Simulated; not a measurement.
# Simulated STM of Ni monolayer on Be(0001), started antiferromagnetic

What would an STM show on Ni monolayer on Be(0001), started antiferromagnetic at several biases?

Main program and level: unnamed code; plane-wave DFT, PBE, built-in PAW, in the first sound run; inputs show where later runs differ.

### Step 1. Set-up

The cell holds 10 atoms: 8 Be and 2 Ni. Its edges and angles: a = 4.580 Å, b = 2.290 Å, c = 24.177 Å, α = 90.0°, β = 90.0°, γ = 60.0°. Vacuum lies along c.

### Step 2. Relaxation

The structure is relaxed first, because levels and dipoles at a surface follow the positions of the outer atoms.

input.yaml

```yaml
crystal:
  lattice:
    - [4.58, 0.0, 0.0]
    - [1.145, 1.9831981747, 0.0]
    - [0.0, 0.0, 24.17686]
  atoms:
    - { symbol: Be, position: [0.0, 0.0, 0.3515758457] }
    - { symbol: Be, position: [0.5, 0.0, 0.3515758457] }
    - { symbol: Be, position: [0.33333333, 0.66666667, 0.4257879228] }
    - { symbol: Be, position: [0.83333333, 0.66666667, 0.4257879228] }
    - { symbol: Be, position: [0.0, 0.0, 0.5] }
    - { symbol: Be, position: [0.5, 0.0, 0.5] }
    - { symbol: Be, position: [0.33333333, 0.66666667, 0.5742120772] }
    - { symbol: Be, position: [0.83333333, 0.66666667, 0.5742120772] }
    - { symbol: Ni, position: [0.0, 0.0, 0.6484241543], spin: 3.0 }
    - { symbol: Ni, position: [0.5, 0.0, 0.6484241543], spin: -3.0 }
magnetization:
  spin_polarized: true
kpoints:
  mp_grid: { grid: [7, 14, 1] }
hamiltonian:
  xc: pbe
scf:
  occupations: { method: fermi_dirac, width: 0.1 }
  convergence: { dr2_threshold: 1.0e-08 }
efield:
  axis: 3
  dipole_correction: true
  ramp_position: 0.97
  ramp_width: 0.06
relax:
  f_tol: 0.015
  max_steps: 90
  constraints: [{ sites: [0, 1, 2, 3] }]
output:
  write_potential: true
  write_density: true
  volumetric_format: npy
```

Launch:

```sh
dft run input.yaml --threads 4 --pin off --max-ram 6144MiB --backend cpu --events-out ev --progress --plain --runs-dir out
```

Numbers of over 12 decimals in the logs are rounded to 6 here.

The log of the run:

```text
Warning: where an SCF of this run starts from atoms to list the orders of its open shells, Ni (site 8, from 0) starts with 2.00 μB on its 3d shell, in the place of the 3.00 μB that the deck gives it: its open shells can hold no more by Hund's first rule. To start from spheres of the given moment, type scf.initial_density.shell_occupations: []
Warning: where an SCF of this run starts from atoms to list the orders of its open shells, Ni (site 9, from 0) starts with -2.00 μB on its 3d shell, in the place of the -3.00 μB that the deck gives it: its open shells can hold no more by Hund's first rule. To start from spheres of the given moment, type scf.initial_density.shell_occupations: []
Engine: dft, aarch64-unknown-linux-gnu
Pseudopotentials: kind: paw
Pseudopotential: Be, paw, valence charge 2, recommended cutoff 420 eV (normal), Be.paw
Pseudopotential: Ni, paw, valence charge 18, recommended cutoff 420 eV (normal), Ni.paw
Functional definition: PBE
  parameter kappa = 0.804
  parameter beta = 0.066725
  exchange = pbe_x(kappa = kappa, mu = beta*pi^2/3)
  correlation = pbe_c(beta = beta)
Crystal: 10 atoms, lattice volume = 219.600 Å³
Basis set: ecut = 420 eV, 4315 PW (Γ), exchange–correlation on 64×32×324 points (8 copies of the dense FFT grid, shifted against one another)
Bands: 39, of which v1, the nominal top of the filled ones, is band 26 counted from 1 (25 counted from 0)
Symmetry: 2 space group operations
k-points: 32 of 98 (time reversal used)
Non-local potential: Be, projectors of the file, l = 0: 2, l = 1: 2, l = 2: 1
Non-local potential: Ni, projectors of the file, l = 0: 3, l = 1: 2, l = 2: 3, l = 3: 1
PAW form: soft (Blöchl's): semilocal exchange-correlation on the pseudo side does not see the compensation charge
PAW one-centre angular grid: Be, 110 points (default); XC on 64 Gauss nodes
PAW one-centre angular grid: Ni, 590 points (default); XC on 64 Gauss nodes
Initial density: superposition of atomic densities (neutral atoms: chi_scale 0, normalization atom)
Starting moments: Σ|m| = 6 μB on 2 of 10 sites
Initial wavefunctions: pseudopotential atomic-orbital guess
Functional: x = pbe(κ = 0.804, μ = 0.219515), c = pbe(β = 0.066725)
SCF iter   1: F=—  HF=-12419.178760 eV  |F-HF|=—  |Δ(HF+E_count)|=         —  Δρ=3.69e-2 (↑3.69e-2 ↓3.69e-2)  dr2=3.30e1  dr2_m=9.38e-1  M=-0.000 μB ∫|m|=3.024 μB  β_m=0.30  ethr=3.10e-3  p=0.000 e·Å  D=3.61e-7 V/Å  ΔV_dip=-0.00 eV  dr2_dipole=6.32e0  V_vac-E_F(+/−)=8.34/8.34 eV  ⟨swp⟩=12.3  Hψ=19099  notcnv=0  defer=108
Mixer restart at iter 1: flushing history
efield: sawtooth ramp at fractional position 0.9700 (set: `efield.ramp_position`, or a place that a band, a saddle search or an elastic batch's reference lends), width 0.0600; the density the first Hamiltonian is built on has a dipole p = 0.000 e·Å; the dipole correction subtracts the counter field D = 3.61e-7 V/Å, which shifts the + side's vacuum level by -0.00 eV against the − side's; the planar-averaged density in the ramp window peaks in size at 1.3e-5 e/Å³
preconditioner: auto → LDOS  [metal: Δε(μ)=0.022 eV  Ē_g=8.323 eV  σ=0.100 eV  W_gap=0.05  n_scr=38 (ndim 8)  ℏωp=15.0 eV  f_vac=0.530  D(μ)=4.81/eV (n_scr^D=32)]
spin=Collinear: LDOS preconditioning applied to the charge; magnetization (m = ρ↑ − ρ↓) channel mixes plain (no charge-response kernel on spin).
SCF iter   2: F=—  HF=-12417.868490 eV  |F-HF|=—  |Δ(HF+E_count)|=    1.31e0  Δρ=2.88e-2 (↑2.88e-2 ↓2.88e-2)  dr2=1.35e1  dr2_m=1.17e0  M=0.000 μB ∫|m|=2.630 μB  β_m=0.60  ethr=3.10e-3  p=0.009 e·Å  D=7.30e-3 V/Å  ΔV_dip=-0.18 eV  dr2_dipole=2.89e0  V_vac-E_F(+/−)=7.09/7.26 eV  ⟨swp⟩=2.4  Hψ=4368  notcnv=0  defer=168
density mixer auto → msr1: a metal under ldos (density of states about μ 1.54 of a free-electron gas's, 38 screened modes)
SCF iter   3: F=—  HF=-12419.165580 eV  |F-HF|=—  |Δ(HF+E_count)|=    1.30e0  Δρ=2.33e-2 (↑2.33e-2 ↓2.33e-2)  dr2=7.50e-1  dr2_m=9.00e-1  M=0.000 μB ∫|m|=1.587 μB  β_m=0.69  ethr=3.10e-3  p=0.012 e·Å  D=9.90e-3 V/Å  ΔV_dip=-0.24 eV  dr2_dipole=1.08e-2  V_vac-E_F(+/−)=5.20/5.44 eV  ⟨swp⟩=4.1  Hψ=5155  notcnv=0  defer=154
SCF iter   4: F=—  HF=-12419.630806 eV  |F-HF|=—  |Δ(HF+E_count)|=   4.65e-1  Δρ=2.07e-2 (↑2.07e-2 ↓2.07e-2)  dr2=1.09e0  dr2_m=4.77e-1  M=-0.000 μB ∫|m|=0.970 μB  β_m=0.85  ethr=1.44e-3  p=0.008 e·Å  D=6.73e-3 V/Å  ΔV_dip=-0.16 eV  dr2_dipole=3.84e-2  V_vac-E_F(+/−)=5.03/5.20 eV  ⟨swp⟩=3.3  Hψ=5292  notcnv=0  defer=205
SCF iter   5: F=—  HF=-12420.207447 eV  |F-HF|=—  |Δ(HF+E_count)|=   5.77e-1  Δρ=1.67e-2 (↑1.67e-2 ↓1.67e-2)  dr2=2.82e0  dr2_m=9.69e-2  M=-0.000 μB ∫|m|=0.567 μB  β_m=0.62  ethr=1.44e-3  p=0.054 e·Å  D=4.41e-2 V/Å  ΔV_dip=-1.07 eV  dr2_dipole=1.73e-1  V_vac-E_F(+/−)=4.04/5.11 eV  ⟨swp⟩=5.0  Hψ=6263  notcnv=0  defer=199
SCF iter   6: F=—  HF=-12419.672833 eV  |F-HF|=—  |Δ(HF+E_count)|=   5.35e-1  Δρ=5.72e-3 (↑5.69e-3 ↓5.72e-3)  dr2=1.68e-1  dr2_m=1.90e-2  M=-0.000 μB ∫|m|=0.284 μB  β_m=0.62  ethr=1.44e-3  p=0.013 e·Å  D=1.05e-2 V/Å  ΔV_dip=-0.25 eV  dr2_dipole=1.89e-2  V_vac-E_F(+/−)=4.99/5.25 eV  ⟨swp⟩=4.0  Hψ=5008  notcnv=0  defer=208
SCF iter   7: F=—  HF=-12419.653517 eV  |F-HF|=—  |Δ(HF+E_count)|=         —  Δρ=2.07e-3 (↑2.06e-3 ↓2.07e-3)  dr2=2.71e-2  dr2_m=2.71e-3  M=-0.000 μB ∫|m|=0.075 μB  β_m=0.62  ethr=3.24e-4  p=0.012 e·Å  D=9.52e-3 V/Å  ΔV_dip=-0.23 eV  dr2_dipole=6.81e-3  V_vac-E_F(+/−)=5.00/5.23 eV  ⟨swp⟩=2.2  Hψ=3892  notcnv=0  defer=221
SCF iter   8: F=—  HF=-12419.655574 eV  |F-HF|=—  |Δ(HF+E_count)|=   2.06e-3  Δρ=9.99e-4 (↑9.99e-4 ↓9.94e-4)  dr2=3.64e-3  dr2_m=1.04e-3  M=-0.000 μB ∫|m|=0.041 μB  β_m=0.79  ethr=5.20e-5  p=0.012 e·Å  D=1.03e-2 V/Å  ΔV_dip=-0.25 eV  dr2_dipole=6.09e-4  V_vac-E_F(+/−)=4.97/5.22 eV  ⟨swp⟩=1.9  Hψ=3197  notcnv=0  defer=221
SCF iter   9: F=—  HF=-12419.659306 eV  |F-HF|=—  |Δ(HF+E_count)|=   3.73e-3  Δρ=1.42e-3 (↑1.42e-3 ↓1.38e-3)  dr2=1.36e-3  dr2_m=3.89e-3  M=-0.000 μB ∫|m|=0.031 μB  β_m=0.56  ethr=7.00e-6  p=0.013 e·Å  D=1.07e-2 V/Å  ΔV_dip=-0.26 eV  dr2_dipole=5.71e-4  V_vac-E_F(+/−)=4.96/5.22 eV  ⟨swp⟩=3.1  Hψ=4838  notcnv=0  defer=221
SCF iter  10: F=—  HF=-12419.659118 eV  |F-HF|=—  |Δ(HF+E_count)|=   1.88e-4  Δρ=2.30e-4 (↑2.21e-4 ↓2.30e-4)  dr2=1.04e-4  dr2_m=9.54e-5  M=-0.000 μB ∫|m|=0.009 μB  β_m=0.67  ethr=2.62e-6  p=0.013 e·Å  D=1.05e-2 V/Å  ΔV_dip=-0.25 eV  dr2_dipole=5.05e-5  V_vac-E_F(+/−)=4.97/5.22 eV  ⟨swp⟩=2.2  Hψ=3303  notcnv=0  defer=221
[...]
SCF iter   3: F=—  HF=-12419.660691 eV  |F-HF|=—  |Δ(HF+E_count)|=   7.96e-3  Δρ=2.04e-4 (↑2.04e-4 ↓2.04e-4)  dr2=6.63e-4  dr2_m=4.93e-5  M=-0.000 μB ∫|m|=0.002 μB  β_m=0.55  ethr=2.02e-6  p=0.012 e·Å  D=1.01e-2 V/Å  ΔV_dip=-0.24 eV  dr2_dipole=4.07e-6  V_vac-E_F(+/−)=4.97/5.22 eV  ⟨swp⟩=2.0  Hψ=4328  notcnv=0  defer=222
SCF iter   4: F=—  HF=-12419.660616 eV  |F-HF|=—  |Δ(HF+E_count)|=   7.50e-5  Δρ=3.90e-5 (↑3.87e-5 ↓3.90e-5)  dr2=2.98e-5  dr2_m=2.24e-6  M=-0.000 μB ∫|m|=0.002 μB  β_m=0.63  ethr=1.28e-6  p=0.012 e·Å  D=9.57e-3 V/Å  ΔV_dip=-0.23 eV  dr2_dipole=1.52e-5  V_vac-E_F(+/−)=4.98/5.22 eV  ⟨swp⟩=2.1  Hψ=3414  notcnv=0  defer=222
SCF iter   5: F=—  HF=-12419.660621 eV  |F-HF|=—  |Δ(HF+E_count)|=   4.44e-6  Δρ=3.85e-5 (↑3.84e-5 ↓3.85e-5)  dr2=6.27e-6  dr2_m=4.41e-7  M=-0.000 μB ∫|m|=0.001 μB  β_m=0.51  ethr=5.73e-8  p=0.012 e·Å  D=9.71e-3 V/Å  ΔV_dip=-0.23 eV  dr2_dipole=5.04e-8  V_vac-E_F(+/−)=4.98/5.22 eV  ⟨swp⟩=3.4  Hψ=4482  notcnv=0  defer=222
SCF iter   6: F=—  HF=-12419.660619 eV  |F-HF|=—  |Δ(HF+E_count)|=   1.92e-6  Δρ=1.21e-5 (↑1.21e-5 ↓1.21e-5)  dr2=7.31e-7  dr2_m=2.20e-7  M=-0.000 μB ∫|m|=0.001 μB  β_m=0.49  ethr=1.21e-8  p=0.012 e·Å  D=9.67e-3 V/Å  ΔV_dip=-0.23 eV  dr2_dipole=1.53e-7  V_vac-E_F(+/−)=4.98/5.22 eV  ⟨swp⟩=2.0  Hψ=3386  notcnv=0  defer=222
SCF iter   7: F=—  HF=-12419.660619 eV  |F-HF|=—  |Δ(HF+E_count)|=   2.24e-7  Δρ=6.73e-6 (↑6.72e-6 ↓6.73e-6)  dr2=1.10e-7  dr2_m=8.64e-8  M=-0.000 μB ∫|m|=0.000 μB  β_m=0.75  ethr=1.41e-9  p=0.012 e·Å  D=9.68e-3 V/Å  ΔV_dip=-0.23 eV  dr2_dipole=3.25e-8  V_vac-E_F(+/−)=4.98/5.22 eV  ⟨swp⟩=2.1  Hψ=3542  notcnv=0  defer=222
SCF iter   8: F=—  HF=-12419.660619 eV  |F-HF|=—  |Δ(HF+E_count)|=   2.18e-7  Δρ=2.23e-6 (↑2.23e-6 ↓2.12e-6)  dr2=1.65e-7  dr2_m=5.41e-9  M=-0.000 μB ∫|m|=0.000 μB  β_m=0.73  ethr=2.11e-10  p=0.012 e·Å  D=9.69e-3 V/Å  ΔV_dip=-0.23 eV  dr2_dipole=6.76e-8  V_vac-E_F(+/−)=4.98/5.22 eV  ⟨swp⟩=2.6  Hψ=4345  notcnv=0  defer=222
SCF iter   9: F=—  HF=-12419.660619 eV  |F-HF|=—  |Δ(HF+E_count)|=   2.03e-8  Δρ=1.23e-6 (↑1.23e-6 ↓1.19e-6)  dr2=7.01e-8  dr2_m=6.61e-10  M=-0.000 μB ∫|m|=0.000 μB  β_m=0.47  ethr=2.11e-10  p=0.012 e·Å  D=9.69e-3 V/Å  ΔV_dip=-0.23 eV  dr2_dipole=2.93e-8  V_vac-E_F(+/−)=4.98/5.22 eV  ⟨swp⟩=1.0  Hψ=2496  notcnv=0  defer=222
SCF iter  10: F=—  HF=-12419.660619 eV  |F-HF|=—  |Δ(HF+E_count)|=  1.31e-10  Δρ=5.38e-7 (↑5.38e-7 ↓5.18e-7)  dr2=6.68e-9  dr2_m=6.03e-11  M=-0.000 μB ∫|m|=0.000 μB  β_m=0.73  ethr=1.35e-10  p=0.012 e·Å  D=9.69e-3 V/Å  ΔV_dip=-0.23 eV  dr2_dipole=2.13e-9  V_vac-E_F(+/−)=4.98/5.22 eV  ⟨swp⟩=1.1  Hψ=2508  notcnv=0  defer=222
SCF iter  11: F=-12419.660619 eV  HF=-12419.660619 eV  |F-HF|=5.55e-9  |Δ(HF+E_count)|=   1.06e-9  Δρ=3.37e-7 (↑3.24e-7 ↓3.37e-7)  dr2=4.31e-9  dr2_m=6.27e-12  M=-0.000 μB ∫|m|=0.000 μB  ethr=1.29e-11  p=0.012 e·Å  D=9.69e-3 V/Å  ΔV_dip=-0.23 eV  dr2_dipole=1.60e-9  V_vac-E_F(+/−)=4.98/5.22 eV  ⟨swp⟩=7.0  Hψ=15051  notcnv=0
the starting moments were not kept: the SCF closed with an absolute magnetisation of 3.1e-6 μB, where they sum to 6 μB in size (2 sites). That is at most 0.1 of that sum. Measured as dr2_m measures the in/out step, that magnetisation stands 2.2e-12 eV from none, at or under the dr2_threshold of 1.0e-8 eV: it is no larger than a step whose dr2_m would equal this threshold.
SCF 3 converged in 11 iterations: F = -12419.660619 eV  dr2 = 4.31e-9
relax step   3: F+E_penalty+E_count = -12419.66061922 eV  Δ(F+E_penalty+E_count) = -2.299e-4 eV  max|allowed force component| = 7.785e-3 eV/Å  Δτ_max = 0.0101 Å  (11 SCF iters, accepted)
NSCF: frozen V_eff on 32 k-points
the band table was solved once a step of the walk had ended and its energy, with any forces and stress, was formed, with the checks that follow a solve (16272 applications of the Hamiltonian). They found nothing against the state; the energy, forces and stress were not computed again (output.eigenvalues in the input reference)
SCF converged after 11 iterations
Magnetization: -0.0000 μB (26.0000 up, 26.0000 down)
Absolute magnetization: 0.0000 μB (∫|ρ↑−ρ↓|, with the PAW one-centre terms)
Spin contamination: 0.0000 ħ² per cell (⟨S²⟩ above its minimum at these occupations)
Per-site moments (μB) at R_I (Å): [(9.257610074448795e-8, 0.919351), (-9.332393237079378e-8, 0.919351), (-3.913991049776589e-10, 0.919351), (-7.380187514935055e-9, 0.919351), (6.408961933456378e-8, 0.921542), (-9.80276770508226e-8, 0.921542), (-1.3920352210796738e-8, 0.921786), (-1.0553746869755465e-9, 0.921786), (-5.168893126637613e-8, 0.921786), (-6.718834489164666e-7, 0.921786)]
Free energy (F): -12419.660619 eV
Harris-Foulkes:  -12419.660619 eV  (|F-HF|=5.55e-9)
Internal energy: -12419.524731 eV  (E = F + TS)
E sigma→0 (E₀):  -12419.592675 eV
Entropy (-TS):   -0.135888 eV (-13.589 meV/atom)
Fermi energy:    0.964228 eV
Dipole field:    D = 0.009737 V/Å  (p = 0.011817 e·Å, saw-weighted, corrected)
Work function:   Φ+ = 4.9825 eV   Φ− = 5.2178 eV
Levels:          The Fermi level and band energies are counted from a zero that moves with the ramp; work functions are not
--- Per-component energies (eV) ---
  E_band       = -1244.329162
  E_kinetic    = 731.770151
  E_local      = -64426.739504  (includes V_loc(G=0)·N_el)
  E_nonlocal   = 1307.429991
  E_hartree    = 31295.174186
  E_xc         = -326.321565
  E_vxc        = -383.123107  (∫ρ·V_xc dr)
  E_paw        = -3736.435318  (= ΣΔE_a)
  E_vpaw       = -1062.907593  (= ΣTr[D̂ρ^β])
  E_aug_tail   = 0.000953  (compensation charges beyond the density's cutoff)
  E_efield     = 0.000058  (sawtooth field / dipole correction)
  E_vefield    = -1.128623  (∫n·V_field dr)
  E_ewald      = 22735.596316
  E_smearing   = -0.135888  (= −TS)
  E_closure    = 0.000000  (closes the sum)
  Σ components = -12419.660619   (vs F -12419.660619, Δ=0.00e0)
--- Forces (eV/Å), atoms counted from 1 ---
  atom   1  Be    -0.00000001     0.00000001    -0.08288684
  atom   2  Be    -0.00000003     0.00000002    -0.08288682
  atom   3  Be     0.00000009    -0.00000005     0.08335533
  atom   4  Be    -0.00000006     0.00000003     0.08335522
  atom   5  Be    -0.00000043     0.00000025     0.00129575
  atom   6  Be     0.00000043    -0.00000025     0.00129462
  atom   7  Be     0.00000166    -0.00000096    -0.00778427
  atom   8  Be    -0.00000165     0.00000095    -0.00778458
  atom   9  Ni    -0.00000072     0.00000041     0.00600223
  atom  10  Ni     0.00000071    -0.00000041     0.00600119
  max |Σ_I F_I| component: 3.82e-5 eV/Å
--- Band table (eV; the first three rows and the last of 64) ---
  k-point 0 ↑: bands = [... 22 lower, -0.2868, 0.0067, 0.4048, 0.5056, 0.5056, 1.2452, 1.8650, 3.6331, ... 9 higher]
  k-point 1 ↑: bands = [... 22 lower, -0.4960, -0.1001, 0.2584, 0.4806, 0.7723, 0.8003, 2.3917, 3.5872, ... 9 higher]
  k-point 2 ↑: bands = [... 22 lower, -0.5519, -0.3618, -0.0645, 0.4111, 0.8766, 1.4089, 2.9565, 3.8149, ... 9 higher]
  k-point 31 ↓: bands = [... 22 lower, 0.0935, 0.0935, 0.1999, 0.1999, 0.3916, 0.3916, 2.7536, 2.7536, ... 9 higher]
--- Relaxed structure (3 steps of the walk, 3 accepted, 0 SCFs on fresh bases) ---
  F+E_penalty+E_count = -12419.66061922 eV   max|allowed force component| = 7.785e-3 eV/Å
  atoms:
    - { symbol: Be, position: [0.0, 0.0, 0.351576] }
    - { symbol: Be, position: [0.5, 0, 0.351576] }
    - { symbol: Be, position: [0.33333333, 0.66666667, 0.425788] }
    - { symbol: Be, position: [0.83333333, 0.66666667, 0.425788] }
    - { symbol: Be, position: [6.393727214000123e-9, -6.393727214000123e-9, 0.500273] }
    - { symbol: Be, position: [0.500000, 1.4000237552435627e-8, 0.500273] }
    - { symbol: Be, position: [0.333333, 0.666667, 0.575042] }
    - { symbol: Be, position: [0.833333, 0.666667, 0.575042] }
    - { symbol: Ni, position: [3.529065431298902e-10, -3.529065431298908e-10, 0.649557] }
    - { symbol: Ni, position: [0.500000, 7.855633041737335e-9, 0.649557] }
```

The job ended after 63 s (4 threads of Arm Neoverse V1, shared host; peak memory 0.81 GiB).

Relaxation path:

| step | energy less that of the first step (eV) | largest force component (eV/Å) |
| --- | --- | --- |
| 1 | 0.0000 | 0.0569 |
| 2 | -0.0012 | 0.0307 |
| 3 | -0.0015 | 0.0078 |

The run keeps the 2 symmetry operations that it works with, so distortions that break them were not tested.

The atoms that moved most (Å):

| atom | dx | dy | dz | length |
| --- | --- | --- | --- | --- |
| Ni9 | 0.000 | 0.000 | 0.027 | 0.027 |
| Ni10 | 0.000 | 0.000 | 0.027 | 0.027 |
| Be8 | 0.000 | 0.000 | 0.020 | 0.020 |
| Be7 | 0.000 | 0.000 | 0.020 | 0.020 |
| Be6 | 0.000 | 0.000 | 0.007 | 0.007 |
| Be5 | 0.000 | 0.000 | 0.007 | 0.007 |

Numbers from this step:

```
energy at zero smearing        : -12419.5927 eV
work function, upper face      : 4.982 eV
work function, lower face      : 5.218 eV
dipole along the normal        : 0.01182 e·Å
step between the vacuum levels : -0.2354 eV
```

The relaxation took 3 steps and lowered the energy by 0.0015 eV; the largest force on the free atoms ends at 0.0078 eV/Å.

The work function of the upper face is 4.98 eV.

(Continued in part 2 of 3.)

[Logs are printed without paths, hosts, clocks, repeated set-up lines and the standing remarks that a program may print on its own settings, such as how far it seeks lower states.]

[Hosts, paths, dates, database ids (printed as entryN), source tags and the programs' standing remarks are cut or masked in the printed files.]
